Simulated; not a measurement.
# What other settings do to the phonons of CaI2 monolayer (1T), part 2 of 2

Wanted: the effect of changed and faulty phonon settings on CaI2 monolayer (1T).

DFT LDA, scalar-relativistic, plane waves, PAW; PAW set soft_1.

So far, highest frequency on the path or at a solved wavevector (cm⁻¹): step 3 (the dispersion) 235.

## (4) Test: Fermi-Dirac smearing 1 eV

The change under test: Fermi-Dirac smearing 1 eV. Smearing changes how the states near the Fermi level or the gap screen a displacement. Against the base run the input also has a 2×2×1 q mesh, no typed dielectric and Born tensors and a cap on SCF iterations.

input.yaml

```yaml
crystal:
  lattice:
    - [4.3461027275, 0.0, 0.0]
    - [-2.1730513637, 3.7638353694, 0.0]
    - [0.0, 0.0, 30.4]
  atoms:
    - { symbol: Ca, position: [0.0, 0.0, 0.3289473684] }
    - { symbol: I, position: [0.3333333333, 0.6666666667, 0.3866063898] }
    - { symbol: I, position: [0.6666666667, 0.3333333333, 0.2712883471] }
  periodic: [true, true, false]
kpoints:
  mp_grid: { grid: [6, 6, 1] }
hamiltonian:
  xc: lda
  pseudopotentials: { kind: paw, paw: { folder: soft_1 }, xc_functional: pbe }
scf:
  occupations: { method: fermi_dirac, width: 1.0 }
  max_iter: 60
output:
  eigenvalues: true
phonons:
  method: dfpt
  qmesh: [2, 2, 1]
  temperatures: { t_max: 1000, t_step: 50 }
  qpath:
    path:
      - [0.0, 0.0, 0.0]
      - [0.5, 0.0, 0.0]
      - [0.33333333, 0.33333333, 0.0]
      - [0.0, 0.0, 0.0]
    npoints: 10
```

Launch:

```
$ dft run input.yaml --threads 4 --pin off --max-ram 16384MiB --backend cpu --events-out ev --progress --plain --runs-dir out
```

Numbers of over 12 decimals in the logs are rounded to 6 here.

Log:

```text
Warning: crystal.symmetry: narrowed to the stabiliser of the run's FFT grids — unitary ops 12 → 6. A phonons.method: dfpt run fills in the rows of the dynamical matrix that it does not solve by its symmetry operations, which is exact only for operations that map its FFT grids onto themselves: filled in by any other, the frequencies could depend on the order in which like atoms are typed, or, by more than the grids' own error, on where the crystal sits among the grids' points. Excluded: 6 operations. The run can therefore solve more perturbations, solve them on more k-points, or both, and cost more. [rest of the remark cut]
band count auto-derived: 89 (N_el = 44.0; filled up to band 22; 27 by the electrons, moments and atoms)
Engine: dft, aarch64-unknown-linux-gnu
Pseudopotentials: kind: paw
Pseudopotential: Ca, paw, valence charge 10, recommended cutoff 420 eV (normal), soft_1/Ca.paw
Pseudopotential: I, paw, valence charge 17, recommended cutoff 420 eV (normal), soft_1/I.paw
Functional definition: SPW92
  exchange = slater_x
  correlation = pw_c
Crystal: 3 atoms, lattice volume = 497.284 Å³
Basis set: ecut = 420 eV, 9779 PW (Γ), exchange–correlation on 60×60×432 points (8 copies of the dense FFT grid, shifted against one another)
Bands: 89, of which v1, the nominal top of the filled ones, is band 22 counted from 1 (21 counted from 0)
Symmetry: 12 space group operations
k-points: 7 of 36 (irreducible under 6 space group operations, time reversal used)
Non-local potential: Ca, projectors of the file, l = 0: 3, l = 1: 2, l = 2: 2
Non-local potential: I, projectors of the file, l = 0: 2, l = 1: 2, l = 2: 2, l = 3: 1
PAW form: soft (Blöchl's): semilocal exchange-correlation on the pseudo side does not see the compensation charge
PAW frozen core: Ca, regenerated for the run's functional, and the local potential with it (the file was generated under x = pbe(κ = 0.804, μ = 0.219515), c = pbe(β = 0.066725))
PAW frozen core: I, regenerated for the run's functional, and the local potential with it (the file was generated under x = pbe(κ = 0.804, μ = 0.219515), c = pbe(β = 0.066725))
PAW one-centre angular grid: Ca, 110 points (default); XC on 64 Gauss nodes
PAW one-centre angular grid: I, 590 points (default); XC on 64 Gauss nodes
Initial density: superposition of atomic densities (neutral atoms: chi_scale 0, normalization atom)
Initial wavefunctions: pseudopotential atomic-orbital guess
Functional: x = slater, c = lda
SCF iter   1: F=—  HF=-16490.676467 eV  |F-HF|=—  |Δ(HF+E_count)|=         —  Δρ=8.38e-3  dr2=1.43e0  ethr=3.10e-3  ⟨swp⟩=18.7  Hψ=7084  notcnv=0
preconditioner: auto → LDOS  [insulator: Δε(μ)=3.462 eV  Ē_g=18.022 eV  σ=1.000 eV  W_gap=0.70  n_scr=58 (ndim 8)  ℏωp=6.7 eV  f_vac=0.750  D(μ)=1.09/eV (n_scr^D=6)  ε∞_Penn≈1.1  β→1.0]
SCF iter   2: F=—  HF=-16490.533984 eV  |F-HF|=—  |Δ(HF+E_count)|=   1.42e-1  Δρ=6.56e-3  dr2=7.69e-1  ethr=3.10e-3  ⟨swp⟩=2.4  Hψ=920  notcnv=0
SCF iter   3: F=—  HF=-16490.370074 eV  |F-HF|=—  |Δ(HF+E_count)|=   1.64e-1  Δρ=2.40e-3  dr2=3.82e-2  ethr=1.75e-3  ⟨swp⟩=3.0  Hψ=1475  notcnv=0
SCF iter   4: F=—  HF=-16490.358895 eV  |F-HF|=—  |Δ(HF+E_count)|=   1.12e-2  Δρ=2.67e-4  dr2=5.03e-4  ethr=8.68e-5  ⟨swp⟩=2.9  Hψ=1128  notcnv=0
SCF iter   5: F=—  HF=-16490.358964 eV  |F-HF|=—  |Δ(HF+E_count)|=   6.92e-5  Δρ=4.87e-5  dr2=2.43e-5  ethr=1.14e-6  ⟨swp⟩=2.6  Hψ=1074  notcnv=0
SCF iter   6: F=—  HF=-16490.358963 eV  |F-HF|=—  |Δ(HF+E_count)|=   1.36e-6  Δρ=1.22e-5  dr2=1.50e-6  ethr=5.51e-8  ⟨swp⟩=3.0  Hψ=1215  notcnv=0
SCF iter   7: F=—  HF=-16490.359116 eV  |F-HF|=—  |Δ(HF+E_count)|=   1.53e-4  Δρ=2.17e-6  dr2=5.32e-8  ethr=3.40e-9  ⟨swp⟩=2.4  Hψ=950  notcnv=0
SCF iter   8: F=—  HF=-16490.359116 eV  |F-HF|=—  |Δ(HF+E_count)|=   1.50e-9  Δρ=4.67e-7  dr2=1.20e-9  ethr=1.21e-10  ⟨swp⟩=4.0  Hψ=1238  notcnv=0
SCF iter   9: F=—  HF=-16490.359116 eV  |F-HF|=—  |Δ(HF+E_count)|=   1.65e-8  Δρ=4.61e-8  dr2=1.40e-11  ethr=2.74e-12  ⟨swp⟩=3.7  Hψ=1219  notcnv=0
SCF iter  10: F=-16490.359116 eV  HF=-16490.359116 eV  |F-HF|=1.09e-11  |Δ(HF+E_count)|=   3.13e-8  Δρ=5.34e-9  dr2=1.47e-13  ethr=1.00e-12  ⟨swp⟩=22.7  Hψ=4881  notcnv=0
Error: refused after 10 iterations: slab_electrons_in_vacuum = 2.38e-4 (threshold 1.00e-6); electrons that its smearing lays highest leave the slab for the vacuum on both its sides, from a quarter of the vector that does not repeat out to the cut: the least energy of a wave there at their k-point stands 7.1 eV under their level, and 2.38e-4 e/Å² of theirs stand a quarter out or further, so that the energy and levels can hang on that vector's length. Under a cutoff below the recommended one the basis itself can leave a density there or draw electrons out: first raise basis.ecutwfc. Narrow scf.occupations.width, or fill by another scf.occupations.method. [rest of the remark cut]
```

It took 14 s on 4 threads of Arm Neoverse N1, shared host; peak memory 1 GiB.

Residual by cycle:

cycle, log10 residual and a bar from the least value:
```
        1        0.2 ##############################
        2       -0.1 #############################
        3       -1.4 ##########################
        4       -3.3 ######################
        5       -4.6 ###################
        6       -5.8 ################
        7       -7.3 #############
        8       -8.9 #########
        9      -10.9 #####
       10      -12.8
```

The run ended with an error.

After 10 cycles the residual stands at 1.5e-13.

The program's message: “refused after 10 iterations: slab_electrons_in_vacuum = 2.38e-4 (threshold 1.00e-6); electrons that its smearing lays highest leave the slab for the vacuum on both its sides, from a quarter of the vec …”

The fault put into the input: a smearing of electronvolts.

## (5) Test: symmetry off

The change under test: symmetry off. The result should not change, only the cost. Against the base run the input also has no typed dielectric and Born tensors and no q mesh.

input.yaml, the sections that differ from step 4:

```yaml
crystal:
  lattice:
    - [4.3461027275, 0.0, 0.0]
    - [-2.1730513637, 3.7638353694, 0.0]
    - [0.0, 0.0, 30.4]
  atoms:
    - { symbol: Ca, position: [0.0, 0.0, 0.3289473684] }
    - { symbol: I, position: [0.3333333333, 0.6666666667, 0.3866063898] }
    - { symbol: I, position: [0.6666666667, 0.3333333333, 0.2712883471] }
  symmetry: { detect: false }
  periodic: [true, true, false]
scf:
  occupations: { method: fixed }
phonons:
  method: dfpt
# kpoints, hamiltonian, output: as in step 4
```

Log:

```text
[...]
Crystal: 3 atoms, lattice volume = 497.284 Å³
Basis set: ecut = 420 eV, 9779 PW (Γ), exchange–correlation on 60×60×432 points (8 copies of the dense FFT grid, shifted against one another)
Bands: 27, of which v1, the nominal top of the filled ones, is band 22 counted from 1 (21 counted from 0)
Symmetry: 1 space group operations
k-points: 20 of 36 (time reversal used)
[...]
SCF iter  10: F=-16489.313242 eV  HF=-16489.313242 eV  |F-HF|=2.91e-11  |Δ(HF+E_count)|=   1.06e-9  Δρ=1.07e-7  dr2=6.15e-11  ethr=1.00e-12  ⟨swp⟩=32.0  Hψ=7205  notcnv=0
SCF 1 converged in 10 iterations: F = -16489.313242 eV  dr2 = 6.15e-11
[...]
SCF converged after 10 iterations
Free energy (F): -16489.313242 eV
[...]
Internal energy: -16489.313242 eV  (E = F + TS)
E sigma→0 (E₀):  -16489.313242 eV
Fermi energy:    -6.735834 eV
[...]
--- Band table (eV; the first three rows and the last of 20) ---
  k-point 0: bands = [... 18 lower, -7.4791, -7.2935, -6.7358, -6.7358, -2.3260, -2.2468, -2.2468, -1.8807, ... 1 higher]
  k-point 1: bands = [... 18 lower, -7.5094, -7.4664, -7.1039, -6.9392, -2.5674, -1.9364, -1.9243, -1.5073, ... 1 higher]
  k-point 2: bands = [... 18 lower, -8.0435, -7.5616, -7.3105, -7.2949, -3.0154, -1.5353, -1.3870, -1.0010, ... 1 higher]
  k-point 19: bands = [... 18 lower, -7.6904, -7.6898, -7.5589, -7.4806, -3.1912, -1.2549, -1.1045, -0.9714, ... 1 higher]
[...]
k mesh reduced under 1 symmetry operation, with k and −k counted as one. Each operation leaves every solved perturbation unchanged. A smaller set is not used because the run's symmetry group and k mesh have no further operation
  ASR residual: 2.063e-4 → 0.000e0 eV/Å²; symmetrization residual: 2.889e-5 eV/Å²
  ASR residual per site (eV/Å²): 1.46e-4 2.06e-4 1.66e-4
  Γ frequencies (cm⁻¹): 0.00 0.00 0.00 71.48 71.48 92.07 166.94 166.94 234.77
  non-analytic LO–TO correction: not included (Born effective charges unavailable; polar crystals: no LO–TO splitting at Γ)
```

The job ended after 2.3 min (4 threads; peak memory 1.3 GiB; 8.9 min of CPU time).

This step gave:

* sum-rule residual before enforcement: 2.06e-4 eV/Å²

Without the LO-TO term. Patterns of degenerate modes are one choice out of their space. Modes at Γ, with each element's share of the kinetic energy:

| mode | frequency (cm⁻¹) | symmetry | Ca % | I % |
| --- | --- | --- | --- | --- |
| 1 | 0.0 | acoustic | 14 | 86 |
| 2 | 0.0 | acoustic | 14 | 86 |
| 3 | 0.0 | acoustic | 14 | 86 |
| 4 | 71.5 | Eg | 0 | 100 |
| 5 | 71.5 | Eg | 0 | 100 |
| 6 | 92.1 | A1g | 0 | 100 |
| 7 | 166.9 | Eu | 86 | 14 |
| 8 | 166.9 | Eu | 86 | 14 |
| 9 | 234.8 | A2u | 86 | 14 |

With symmetry off the modes at Γ move by less than 0.1 cm⁻¹.

## (6) Test: Fermi-Dirac smearing 0.25 eV

The change under test: Fermi-Dirac smearing 0.25 eV. Smearing changes how the states near the Fermi level or the gap screen a displacement. Against the base run the input also has a 2×2×1 q mesh and no typed dielectric and Born tensors.

input.yaml, the sections that differ from step 5:

```yaml
crystal:
  lattice:
    - [4.3461027275, 0.0, 0.0]
    - [-2.1730513637, 3.7638353694, 0.0]
    - [0.0, 0.0, 30.4]
  atoms:
    - { symbol: Ca, position: [0.0, 0.0, 0.3289473684] }
    - { symbol: I, position: [0.3333333333, 0.6666666667, 0.3866063898] }
    - { symbol: I, position: [0.6666666667, 0.3333333333, 0.2712883471] }
  periodic: [true, true, false]
scf:
  occupations: { method: fermi_dirac, width: 0.25 }
phonons:
  method: dfpt
  qmesh: [2, 2, 1]
  temperatures: { t_max: 1000, t_step: 50 }
  qpath:
    path:
      - [0.0, 0.0, 0.0]
      - [0.5, 0.0, 0.0]
      - [0.33333333, 0.33333333, 0.0]
      - [0.0, 0.0, 0.0]
    npoints: 10
# kpoints, hamiltonian, output: as in step 5
```

Log:

```text
[...]
Crystal: 3 atoms, lattice volume = 497.284 Å³
Basis set: ecut = 420 eV, 9779 PW (Γ), exchange–correlation on 60×60×432 points (8 copies of the dense FFT grid, shifted against one another)
Bands: 33, of which v1, the nominal top of the filled ones, is band 22 counted from 1 (21 counted from 0)
Symmetry: 12 space group operations
k-points: 7 of 36 (irreducible under 6 space group operations, time reversal used)
[...]
SCF iter  11: F=-16489.313472 eV  HF=-16489.313472 eV  |F-HF|=6.18e-11  |Δ(HF+E_count)|=  3.27e-11  Δρ=9.55e-9  dr2=5.42e-13  ethr=1.00e-12  ⟨swp⟩=7.0  Hψ=867  notcnv=0
SCF 1 converged in 11 iterations: F = -16489.313472 eV  dr2 = 5.42e-13
[...]
SCF converged after 11 iterations
Free energy (F): -16489.313472 eV
[...]
Internal energy: -16489.311295 eV  (E = F + TS)
E sigma→0 (E₀):  -16489.312383 eV
Entropy (-TS):   -0.002177 eV (-0.726 meV/atom)
Fermi energy:    -4.923476 eV
[...]
--- Band table (eV; the first three rows and the last of 7) ---
  k-point 0: bands = [... 18 lower, -7.4791, -7.2935, -6.7359, -6.7359, -2.3256, -2.2463, -2.2463, -1.8805 (-1.8805°), ... 7 higher]
  k-point 1: bands = [... 18 lower, -7.5094, -7.4664, -7.1040, -6.9393, -2.5669, -1.9358, -1.9239, -1.5070 (-1.5070°), ... 7 higher]
  k-point 2: bands = [... 18 lower, -8.0435, -7.5615, -7.3105, -7.2949, -3.0150, -1.5348, -1.3864, -1.0006, ... 7 higher]
  k-point 6: bands = [... 18 lower, -8.6317, -8.0229, -7.6459, -7.6459, -1.9162, -1.7322, -1.7322, -0.6890, ... 7 higher]
  ° read free of the cell's end (the report's vacuum.weakly_bound_levels)
[...]
ASR residual: 9.691e-5 → 0.000e0 eV/Å²; symmetrization residual: 4.094e-5 eV/Å²
[...]
ASR residual per site (eV/Å²): 9.69e-5 4.51e-5 5.60e-5
  Γ frequencies (cm⁻¹): 0.00 0.00 0.00 71.48 71.48 92.06 166.96 166.96 234.58
--- Phonons (arbitrary-q DFPT): 2 irreducible q on the 2×2×1 mesh ---
[...]
interpolated dispersion: 31 rows × 9 modes
[...]
```

It took 3.2 min on 4 threads; peak memory 1.4 GiB; 12 min of CPU time.

This step gave:

```yaml
sum_rule_residual_before_enforcement: 9.69e-5 eV/Å²
lowest_frequency_on_the_path: -1.887 cm⁻¹
highest_frequency_on_the_path_or_at_a_solved_wavevector: 234.6 cm⁻¹
highest_optical_mode_at_the_zone_centre_no_lo_to_term: 234.6 cm⁻¹
lowest_mode_on_the_q_mesh_acoustic_modes_at_gamma_apart: 36.55 cm⁻¹
```

Frequencies (cm⁻¹) solved at each irreducible wavevector; negative means imaginary. Frequencies by wavevector, by row:

| q in reciprocal lattice units | star | mode 1 | mode 2 | mode 3 | mode 4 | mode 5 | mode 6 | mode 7 | mode 8 | mode 9 |
| --- | --- | --- | --- | --- | --- | --- | --- | --- | --- | --- |
| 0 0 0 | 1 | 0 | 0 | 0 | 71.5 | 71.5 | 92.1 | 167 | 167 | 234.6 |
| 0 -0.5 0 | 3 | 36.5 | 44.5 | 67.4 | 70.6 | 79.6 | 91.3 | 167.3 | 169.1 | 223.2 |

Without the LO-TO term. Patterns of degenerate modes are one choice out of their space. Modes at Γ, with each element's share of the kinetic energy:

| mode | frequency (cm⁻¹) | symmetry | Ca % | I % |
| --- | --- | --- | --- | --- |
| 1 | 0.0 | acoustic | 14 | 86 |
| 2 | 0.0 | acoustic | 14 | 86 |
| 3 | 0.0 | acoustic | 14 | 86 |
| 4 | 71.5 | Eg | 0 | 100 |
| 5 | 71.5 | Eg | 0 | 100 |
| 6 | 92.1 | A1g | 0 | 100 |
| 7 | 167.0 | Eu | 86 | 14 |
| 8 | 167.0 | Eu | 86 | 14 |
| 9 | 234.6 | A2u | 86 | 14 |

With Fermi-Dirac smearing 0.25 eV the modes at Γ move by up to 0.2 cm⁻¹. The gap is many times the width, so the smearing changes the occupations by next to nothing.

## (7) Summary of results

```json
{
 "highest optical mode at the zone centre (no LO-TO term), base": "235 cm⁻¹",
 "lowest optical zone-centre mode, base": "71.5 cm⁻¹",
 "highest optical mode at the zone centre (no LO-TO term), symmetry off": "235 cm⁻¹",
 "lowest optical zone-centre mode, symmetry off": "71.5 cm⁻¹",
 "highest optical mode at the zone centre (no LO-TO term), Fermi-Dirac smearing 0.25 eV": "235 cm⁻¹",
 "lowest optical zone-centre mode, Fermi-Dirac smearing 0.25 eV": "71.5 cm⁻¹"
}
```

**Reading.** With Fermi-Dirac smearing 1 eV the run ended with an error: a smearing of electronvolts. With symmetry off the modes at Γ move by less than 0.1 cm⁻¹. With Fermi-Dirac smearing 0.25 eV the modes at Γ move by up to 0.2 cm⁻¹. The gap is many times the width, so the smearing changes the occupations by next to nothing. In a sheet or slab the interpolated bending branch near Γ is rough, since the rotational sum rule isn't imposed. Dielectric tensors refer to the cell with its vacuum. Spin-orbit coupling is left out, which can matter for the heavy elements here. The PAW files were made for PBE and serve the other functionals too. The starting cell was built on a prototype and not taken from a measurement. These are harmonic frequencies at zero temperature: anharmonic shifts, linewidths and thermal expansion are left out.

[Logs are printed without paths, hosts, clocks, repeated set-up lines and the standing remarks that a program may print on its own settings, such as how far it seeks lower states.]

[Hosts, paths, dates, database ids (printed as entryN), source tags and the programs' standing remarks are cut or masked in the printed files.]
